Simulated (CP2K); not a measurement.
## Core excitations of anisole

Where do the core excitations of anisole lie (C K edge), and which settings decide that?

Method: linear-response TDDFT with core-valence separation, all-electron GAPW, in CP2K 2026.2.

Most raw output is cut from this account.

**1. Set-up**

Bond lengths: C1–O2 1.422 Å, O2–C3 1.368 Å, C3–C4 1.398 Å, C4–C5 1.396 Å, C5–C6 1.393 Å, C6–C7 1.394 Å, C3–C8 1.396 Å, C7–C8 1.399 Å, C1–H9 1.094 Å, C1–H10 1.095 Å, C1–H11 1.095 Å, C4–H12 1.087 Å, C5–H13 1.087 Å, C6–H14 1.087 Å. Angles: C1–O2–C3 116.8°, O2–C1–H9 107.8°, O2–C1–H10 111.1°, O2–C1–H11 111.1°, H9–C1–H10 107.7°, H9–C1–H11 107.7°, H10–C1–H11 111.2°, O2–C3–C4 114.7°, O2–C3–C8 126.1°, C4–C3–C8 119.2°, C3–C4–C5 120.7°, C3–C4–H12 119.6°, C5–C4–H12 119.7°, C4–C5–C6 119.9°.

**2. Geometry**

The start structure is a rough guess, built from the bonding pattern.

Contents of run.inp:

```
&GLOBAL
  PROJECT mol
  RUN_TYPE GEO_OPT
  PRINT_LEVEL LOW
  PREFERRED_DIAG_LIBRARY SCALAPACK
&END GLOBAL
&MOTION
  &GEO_OPT
    OPTIMIZER BFGS
    MAX_ITER 60
    MAX_FORCE 6.0E-4
    MAX_DR 6.0E-3
    RMS_DR 3.0E-3
  &END GEO_OPT
&END MOTION
&FORCE_EVAL
  &DFT
    BASIS_SET_FILE_NAME BASIS_MOLOPT_UZH
    POTENTIAL_FILE_NAME POTENTIAL_UZH
    CHARGE 0
    &MGRID
      CUTOFF 320
      REL_CUTOFF 40
    &END MGRID
    &SCF
      EPS_SCF 1.0E-6
      MAX_SCF 60
    &END SCF
    &XC
      &XC_FUNCTIONAL PBE
      &END XC_FUNCTIONAL
    &END XC
  &END DFT
  &SUBSYS
    &CELL
      ABC 14 14 14
      PERIODIC XYZ
    &END CELL
    &TOPOLOGY
      &CENTER_COORDINATES
      &END CENTER_COORDINATES
    &END TOPOLOGY
    &COORD
      C    -2.684200    0.141900   -0.213400
      O    -1.603900   -0.583700   -0.786000
      C    -0.349500   -0.286700   -0.328400
      C     0.678300   -1.025400   -0.920900
      C     2.007900   -0.823200   -0.546800
      C     2.318100    0.123300    0.426400
      C     1.298800    0.864200    1.022200
      C    -0.033200    0.660700    0.646600
      H    -3.608600   -0.210000   -0.681600
      H    -2.762400   -0.049200    0.862000
      H    -2.593700    1.213500   -0.419800
      H     0.439400   -1.765100   -1.681000
      H     2.797500   -1.404300   -1.015400
      H     3.352000    0.283500    0.720300
      H     1.539900    1.603300    1.782000
      H    -0.796600    1.257300    1.133900
    &END COORD
    &KIND C
      BASIS_SET TZV2P-MOLOPT-PBE-GTH-q4
      POTENTIAL GTH-PBE-q4
    &END KIND
    &KIND O
      BASIS_SET TZV2P-MOLOPT-PBE-GTH-q6
      POTENTIAL GTH-PBE-q6
    &END KIND
    &KIND H
      BASIS_SET TZV2P-MOLOPT-PBE-GTH-q1
      POTENTIAL GTH-PBE-q1
    &END KIND
  &END SUBSYS
&END FORCE_EVAL
```

Started as:

```sh
OMP_NUM_THREADS=2 cp2k.psmp -i run.inp -o run.out
```

The job ended after 4.1 min (2 threads of Arm Neoverse V2, shared host; peak memory 1.5 GiB).

The optimisation converged. Bond lengths (Å): C1–O2 1.432, O2–C3 1.377, C3–C4 1.405, C3–C8 1.403, C4–C5 1.393, C5–C6 1.401, C6–C7 1.395, C7–C8 1.401, C–H 1.088 to 1.101.

**3. C K edge, PBEh(45%), aug-cc-pVDZ**

One atom of each bonding pattern is excited: C1 (bonded to O and 3 H), C3 (bonded to 2 C and O), C4 (bonded to 2 C and H), C5 (bonded to 2 C and H) and C6 (bonded to 2 C and H). In this conformer some atoms with the same bonds differ in their surroundings; their lines aren't computed.

Contents of run.inp:

```
&GLOBAL
  PROJECT mol
  RUN_TYPE ENERGY
  PRINT_LEVEL LOW
  PREFERRED_DIAG_LIBRARY SCALAPACK
&END GLOBAL
&FORCE_EVAL
  &DFT
    BASIS_SET_FILE_NAME EMSL_BASIS_SETS
    POTENTIAL_FILE_NAME POTENTIAL
    AUTO_BASIS RI_XAS MEDIUM
    CHARGE 0
    &MGRID
      CUTOFF 300
      REL_CUTOFF 50
      NGRIDS 5
    &END MGRID
    &QS
      METHOD GAPW
    &END QS
    &POISSON
      PERIODIC NONE
      PSOLVER WAVELET
    &END POISSON
    &SCF
      SCF_GUESS ATOMIC
      EPS_SCF 1.0E-07
      MAX_SCF 60
    &END SCF
    &XC
      &XC_FUNCTIONAL
        &HYB_GGA_XC_PBEH
          _BETA 0.45
        &END HYB_GGA_XC_PBEH
      &END XC_FUNCTIONAL
      &HF
        FRACTION 0.45
        &MEMORY
          MAX_MEMORY 6000
        &END MEMORY
      &END HF
    &END XC
    &XAS_TDP
      &DONOR_STATES
        DEFINE_EXCITED BY_INDEX
        ATOM_LIST 1 3 4 5 6
        STATE_TYPES 1s 1s 1s 1s 1s
        N_SEARCH 8
        LOCALIZE
      &END DONOR_STATES
      TAMM_DANCOFF T
      N_EXCITED 30
      GRID C 150 200
      &KERNEL
        RI_REGION 3
        &XC_FUNCTIONAL
          &HYB_GGA_XC_PBEH
            _BETA 0.45
          &END HYB_GGA_XC_PBEH
        &END XC_FUNCTIONAL
        &EXACT_EXCHANGE
          FRACTION 0.45
        &END EXACT_EXCHANGE
      &END KERNEL
    &END XAS_TDP
    &LOCALIZE
    &END LOCALIZE
  &END DFT
  &SUBSYS
    &CELL
      ABC 15 15 15
      PERIODIC NONE
    &END CELL
    &TOPOLOGY
      &CENTER_COORDINATES
      &END CENTER_COORDINATES
    &END TOPOLOGY
    &COORD
      C    -2.685412    0.146582   -0.211645
      O    -1.606570   -0.587119   -0.802543
      C    -0.338950   -0.303151   -0.345897
      C     0.701879   -1.041159   -0.933627
      C     2.018948   -0.818548   -0.538307
      C     2.319513    0.136635    0.441531
      C     1.281089    0.864716    1.022396
      C    -0.049101    0.653691    0.637884
      H    -3.597293   -0.222347   -0.693411
      H    -2.743902   -0.033789    0.873108
      H    -2.583232    1.227672   -0.396301
      H     0.456109   -1.781904   -1.693694
      H     2.819465   -1.396960   -0.999958
      H     3.350862    0.310178    0.746137
      H     1.496635    1.611218    1.787291
      H    -0.840038    1.234284    1.107036
    &END COORD
    &KIND C
      BASIS_SET aug-cc-pVDZ
      POTENTIAL ALL
    &END KIND
    &KIND O
      BASIS_SET aug-cc-pVDZ
      POTENTIAL ALL
    &END KIND
    &KIND H
      BASIS_SET aug-cc-pVDZ
      POTENTIAL ALL
    &END KIND
  &END SUBSYS
&END FORCE_EVAL
```

Wall time 2.6 min (2 threads); peak memory 3.8 GiB.

256 basis functions. The leading line of an atom is its first one with 35 % of the strongest within 2.5 eV of its lowest line over the strength cut. The first lines with a strength over 0.0015, states within 0.01 eV together:

```tsv
atom	energy (eV)	states	strength, one atom
C1 (bonded to O and 3 H)	285.11	1	0.0326
	285.32	1	0.0054
	285.76	1	0.0166
	286.01	1	0.0241
	286.31	1	0.0071
	286.81	1	0.0021
	286.99	1	0.0050
C3 (bonded to 2 C and O)	283.19	1	0.0617
	286.46	1	0.0183
	287.08	1	0.0024
	288.22	1	0.0019
	288.57	1	0.0052
	288.71	1	0.0098
	289.15	1	0.0067
C4 (bonded to 2 C and H)	281.43	1	0.0481
	284.28	1	0.0094
	284.98	1	0.0024
	285.43	1	0.0020
	286.29	1	0.0031
	286.36	1	0.0017
	287.05	1	0.0048
C5 (bonded to 2 C and H)	281.44	1	0.0534
	284.28	1	0.0106
	285.23	1	0.0019
	285.89	1	0.0020
	286.40	1	0.0022
	286.78	1	0.0044
	287.14	1	0.0038
C6 (bonded to 2 C and H)	281.64	1	0.0510
	284.03	1	0.0099
	286.14	1	0.0029
	286.33	1	0.0023
	286.89	1	0.0034
	287.42	1	0.0042
	287.93	1	0.0019
```

On this uncorrected scale the thresholds (GW2X ionisation energy less its shift, from the run below) lie at C1 287.4, C3 287.7, C4 285.9, C5 286.1 and C6 285.9 eV; lines above them are discretised continuum.

Broadened with Gaussians of full width 0.5 eV, alike atoms added (oscillator strength per eV; rows of zeros left out):

```tsv
E (eV)	sum	C1	C3	C4
280.75	0.001	0.000	0.000	0.001
281.00	0.025	0.000	0.000	0.012
281.25	0.148	0.000	0.000	0.063
281.50	0.257	0.000	0.000	0.085
281.75	0.147	0.000	0.000	0.029
282.00	0.029	0.000	0.000	0.003
282.25	0.002	0.000	0.000	0.000
282.50	0.001	0.000	0.001	0.000
282.75	0.014	0.000	0.014	0.000
283.00	0.079	0.000	0.078	0.000
283.25	0.111	0.000	0.110	0.001
283.50	0.042	0.000	0.039	0.001
283.75	0.014	0.000	0.004	0.001
284.00	0.035	0.000	0.000	0.008
284.25	0.048	0.000	0.000	0.017
284.50	0.025	0.001	0.000	0.011
284.75	0.023	0.015	0.000	0.004
285.00	0.068	0.056	0.000	0.006
285.25	0.074	0.061	0.000	0.006
285.50	0.053	0.036	0.000	0.007
285.75	0.075	0.056	0.000	0.006
286.00	0.092	0.068	0.004	0.005
286.25	0.088	0.041	0.022	0.009
286.50	0.074	0.015	0.034	0.009
286.75	0.055	0.010	0.016	0.009
287.00	0.054	0.013	0.007	0.013
287.25	0.046	0.010	0.005	0.014
287.50	0.052	0.016	0.003	0.021
287.75	0.063	0.024	0.002	0.020
288.00	0.082	0.041	0.003	0.008
288.25	0.100	0.058	0.010	0.005
288.50	0.102	0.047	0.024	0.006
288.75	0.080	0.023	0.029	0.002
```

**4. GW2X correction, C K edge**

Changed: GW2X switched on. The orbitals of the earlier run with this functional and basis are copied in, so most of the SCF is skipped.

Changes to run.inp since step 3:

```diff
@@ -25,3 +25,3 @@
     &SCF
-      SCF_GUESS ATOMIC
+      SCF_GUESS RESTART
       EPS_SCF 1.0E-07
@@ -64,2 +64,4 @@
       &END KERNEL
+      &GW2X
+      &END GW2X
     &END XAS_TDP
```

Elapsed: 62 s, on 2 threads; peak memory 4 GiB.

The closing ENERGY line (-344.603 Ha) differs from the SCF total energy (-346.436 Ha); it is printed after the GW2X step and isn't used here.

Against PBEh(45%) in aug-cc-pVDZ, the leading lines move by +6.57 eV (C1, to 291.68), +5.55 eV (C3, to 288.74), +5.73 eV (C4, to 287.16), +5.78 eV (C5, to 287.22) and +5.74 eV (C6, to 287.38).

```tsv
atom	GW2X shift (eV)	core ionisation energy (eV)	leading line (eV)	term value (eV)
C1	6.57	293.94	291.68	2.26
C3	5.55	293.27	288.74	4.53
C4	5.73	291.64	287.16	4.48
C5	5.78	291.87	287.22	4.65
C6	5.74	291.60	287.38	4.22
```

**5. Another basis, C K edge**

Changed: basis from aug-cc-pVDZ to 6-31G*.

Changes to run.inp since step 3:

```diff
@@ -96,3 +96,3 @@
     &KIND C
-      BASIS_SET aug-cc-pVDZ
+      BASIS_SET 6-31G*
       POTENTIAL ALL
@@ -100,3 +100,3 @@
     &KIND O
-      BASIS_SET aug-cc-pVDZ
+      BASIS_SET 6-31G*
       POTENTIAL ALL
@@ -104,3 +104,3 @@
     &KIND H
-      BASIS_SET aug-cc-pVDZ
+      BASIS_SET 6-31G*
       POTENTIAL ALL
```

The job ended after 56 s (2 threads; peak memory 1.8 GiB).

Against PBEh(45%) in aug-cc-pVDZ, the leading lines move by +0.33 eV (C1, to 285.44), +0.08 eV (C3, to 283.27), +0.08 eV (C4, to 281.51), +0.05 eV (C5, to 281.49) and +0.06 eV (C6, to 281.70); the strength of C1's goes from 0.0326 to 0.0527. The next line of C1 over the strength cut lies 0.68 eV higher, against 0.21.

```tsv
atom	energy (eV)	states	strength, one atom
C1 (bonded to O and 3 H)	285.44	1	0.0527
	286.12	1	0.0111
	286.83	1	0.0323
	287.14	1	0.0161
C3 (bonded to 2 C and O)	283.27	1	0.0613
	286.97	1	0.0340
	288.97	1	0.0018
	289.52	1	0.0018
C4 (bonded to 2 C and H)	281.51	1	0.0477
	285.54	1	0.0233
	287.48	1	0.0079
	288.12	1	0.0050
C5 (bonded to 2 C and H)	281.49	1	0.0526
	285.59	1	0.0248
	287.95	1	0.0093
	288.33	1	0.0041
C6 (bonded to 2 C and H)	281.70	1	0.0502
	285.40	1	0.0240
	287.65	1	0.0065
	288.09	1	0.0020
```

**6. The C K edge level by level**

```tsv
level	exact exchange (%)	C1 (eV)	C3 (eV)	C4 (eV)	C5 (eV)	C6 (eV)
PBEh(45%)	45	285.11	283.19	281.43	281.44	281.64
PBEh(45%) + GW2X	45	291.68	288.74	287.16	287.22	287.38
```

Leading lines.

**7. Summary of results**

| Quantity | Value |
| --- | --- |
| C 1s ionisation energy, PBEh(45%) + GW2X | C1 293.94, C3 293.27, C4 291.64, C5 291.87 and C6 291.60 eV |
| C K edge, leading lines, PBEh(45%) + GW2X | C1 291.68 eV, C3 288.74 eV, C4 287.16 eV, C5 287.22 eV and C6 287.38 eV |

**Reading.** At PBEh(45%) + GW2X the leading lines run from C4 (bonded to 2 C and H) to C1 (bonded to O and 3 H) over 4.52 eV. Lines are vertical, at one geometry, with no vibrational structure. GW2X ionisation energies and lines can be off by 1 to 2 eV either way, and a good line position may hide errors that cancel. Atoms with the same bonds but other surroundings in this conformer are left out. These values hold no scalar relativity, about 0.1 eV for C 1s. Rydberg lines, and the discretised continuum above threshold, depend on the basis and the box.

[Logs are printed without paths, hosts, clocks, repeated set-up lines and the standing remarks that a program may print on its own settings, such as how far it seeks lower states.]

[Hosts, paths, dates, database ids (printed as entryN), source tags and the programs' standing remarks are cut or masked in the printed files.]
